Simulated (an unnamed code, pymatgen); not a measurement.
**Powder patterns of CdFe2Bi2 with pymatgen**

Wanted: positions, intensities and indices of the lines of CdFe2Bi2. A made-up structure: cell and coordinates come from a PBE relaxation of a made-up starting structure.

Library: pymatgen 2026.9.24; kinematic powder X-ray diffraction, neutral independent atoms without anomalous dispersion, Lorentz-polarisation factor of an unpolarised beam without monochromator.

## Run 1: Co Kα1 X-rays, λ = 1.78896 Å

run.py:

```python
from pymatgen.analysis.diffraction.xrd import XRDCalculator
from pymatgen.core import Lattice, Structure

s = Structure.from_spacegroup(
    "I4/mmm", Lattice.tetragonal(3.47239, 19.33473),
    ["Bi", "Cd", "Fe"],
    [[0.5, 0.5, 0.13689],
     [0, 0, 0],
     [0, 0.5, 0.25]], tol=1e-3)
print(s.composition.formula, "|", len(s), "sites | density %.3f g/cm^3" % s.density)
calc = XRDCalculator(wavelength="CoKa1")
pat = calc.get_pattern(s, two_theta_range=(0, 90))
from math import pi
print("  2theta        Q        d        I  hkl")
for tt, d, i, hkls in zip(pat.x, pat.d_hkls, pat.y, pat.hkls):
    if i >= 0.5:
        print(f"{tt:8.3f} {2 * pi / d:8.4f} {d:8.4f} {i:8.2f}  " + " ".join("(" + " ".join(map(str, h["hkl"])) + ")x%d" % h["multiplicity"] for h in hkls))
```

```console
$ python run.py
```

```text
Cd2 Fe4 Bi4 | 10 sites | density 9.147 g/cm^3
  2theta        Q        d        I  hkl
  10.618   0.6499   9.6674     7.92  (0 0 2)x2
  21.328   1.2999   4.8337     8.22  (0 0 4)x2
  30.344   1.8384   3.4177    14.36  (1 0 1)x8
  32.231   1.9498   3.2225     4.02  (0 0 6)x2
  34.028   2.0554   3.0569   100.00  (1 0 3)x8
  40.512   2.4319   2.5836    23.02  (1 0 5)x8
  42.729   2.5590   2.4554    21.34  (1 1 0)x4
  43.444   2.5998   2.4168    19.97  (0 0 8)x2
  44.156   2.6402   2.3798     6.71  (1 1 2)x8
  48.234   2.8702   2.1891    28.81  (1 1 4)x8
  48.887   2.9067   2.1616    14.35  (1 0 7)x8
  54.516   3.2172   1.9530    21.19  (1 1 6)x8
  55.114   3.2497   1.9335     2.50  (0 0 10)x2
  62.021   3.6189   1.7362    18.06  (2 0 0)x4
  62.573   3.6479   1.7224    10.12  (1 1 8)x8
  66.381   3.8453   1.6340     2.26  (2 0 4)x8
  69.553   4.0065   1.5682    17.74  (1 0 11)x8
  70.600   4.0591   1.5479     3.23  (2 1 1)x16
  71.636   4.1108   1.5285     1.93  (2 0 6)x8
  72.668   4.1619   1.5097    24.37  (2 1 3)x16
  76.737   4.3602   1.4410     7.56  (2 1 5)x16
  78.744   4.4559   1.4101    14.71  (2 0 8)x8
  80.734   4.5496   1.3811     1.45  (0 0 14)x2
  82.722   4.6417   1.3536     7.29  (2 1 7)x16
  83.213   4.6643   1.3471     2.78  (1 1 12)x8
  87.645   4.8639   1.2918     2.98  (2 0 10)x8
```

Time and hardware: 1.2 s on 4 threads of Arm Neoverse V2, with other jobs on the host, peak memory 0.17 GiB.

26 lines are printed; the strongest is 103 at 34.03° (d = 3.057 Å).

## Run 2

File run.py:

```python
from pymatgen.analysis.diffraction.xrd import XRDCalculator
from pymatgen.core import Lattice, Structure

s = Structure.from_spacegroup(
    "I4/mmm", Lattice.tetragonal(3.47239, 19.33473),
    ["Bi", "Cd", "Fe"],
    [[0.5, 0.5, 0.13689],
     [0, 0, 0],
     [0, 0.5, 0.25]], tol=1e-3)
print(s.composition.formula, "|", len(s), "sites | density %.3f g/cm^3" % s.density)
calc = XRDCalculator(wavelength="CuKa", debye_waller_factors={"Bi": -2.0, "Cd": -2.0, "Fe": -2.0})
pat = calc.get_pattern(s, two_theta_range=(10, 80))
rows = sorted(zip(pat.y, pat.x, pat.d_hkls, pat.hkls), key=lambda r: -r[0])[:25]
print("the strongest lines\n     I   2theta       d  hkl")
for i, tt, d, hkls in rows:
    print("%6.1f %8.3f %7.4f  " % (i, tt, d) + " ".join("(" + " ".join(map(str, h["hkl"])) + ")x%d" % h["multiplicity"] for h in hkls))
```

```console
$ python run.py
```

```text
Cd2 Fe4 Bi4 | 10 sites | density 9.147 g/cm^3
the strongest lines
     I   2theta       d  hkl
 100.0   29.214  3.0569  (1 0 3)x8
  34.8   61.414  1.5097  (2 1 3)x16
  32.7   41.239  2.1891  (1 1 4)x8
  25.6   46.499  1.9530  (1 1 6)x8
  24.7   58.890  1.5682  (1 0 11)x8
  24.3   34.722  2.5836  (1 0 5)x8
  23.5   52.722  1.7362  (2 0 0)x4
  23.0   36.598  2.4554  (1 1 0)x4
  21.9   66.285  1.4101  (2 0 8)x8
  21.6   37.202  2.4168  (0 0 8)x2
  16.8   79.651  1.2037  (1 1 14)x8
  16.4   41.788  2.1616  (1 0 7)x8
  14.0   26.072  3.4177  (1 0 1)x8
  13.2   53.177  1.7224  (1 1 8)x8
  11.1   64.684  1.4410  (2 1 5)x16
  11.1   69.433  1.3536  (2 1 7)x16
  10.5   77.798  1.2277  (2 2 0)x4
   7.6   18.354  4.8337  (0 0 4)x2
   7.3   37.803  2.3798  (1 1 2)x8
   4.6   73.279  1.2918  (2 0 10)x8
   4.5   59.740  1.5479  (2 1 1)x16
   4.3   79.280  1.2084  (1 0 15)x8
   4.2   69.820  1.3471  (1 1 12)x8
   4.0   27.683  3.2225  (0 0 6)x2
   3.1   56.303  1.6340  (2 0 4)x8
```

It took 1.2 s on 4 threads of Arm Neoverse V2 (shared host), peak memory 0.17 GiB.

What went wrong?

The fault: negative Debye-Waller factor. A negative B lifts high-angle lines and has no physical meaning; in a refinement it flags absorption or a wrong atom type. This output isn't the pattern of the compound under the conditions meant.

**Reading.** The cell of run 1 is tetragonal, I4/mmm. All indices obey h+k+l=2n, so the lattice is body-centred (I). The space group sets no further condition on zones or rows. Absences alone leave I4, I-4, I4/m, I422, I4mm, I-4m2, I-42m and I4/mmm; intensities must choose among them.

[Logs are printed without paths, hosts, clocks, repeated set-up lines and the standing remarks that a program may print on its own settings, such as how far it seeks lower states.]

[A formula made up here can match a known compound.]
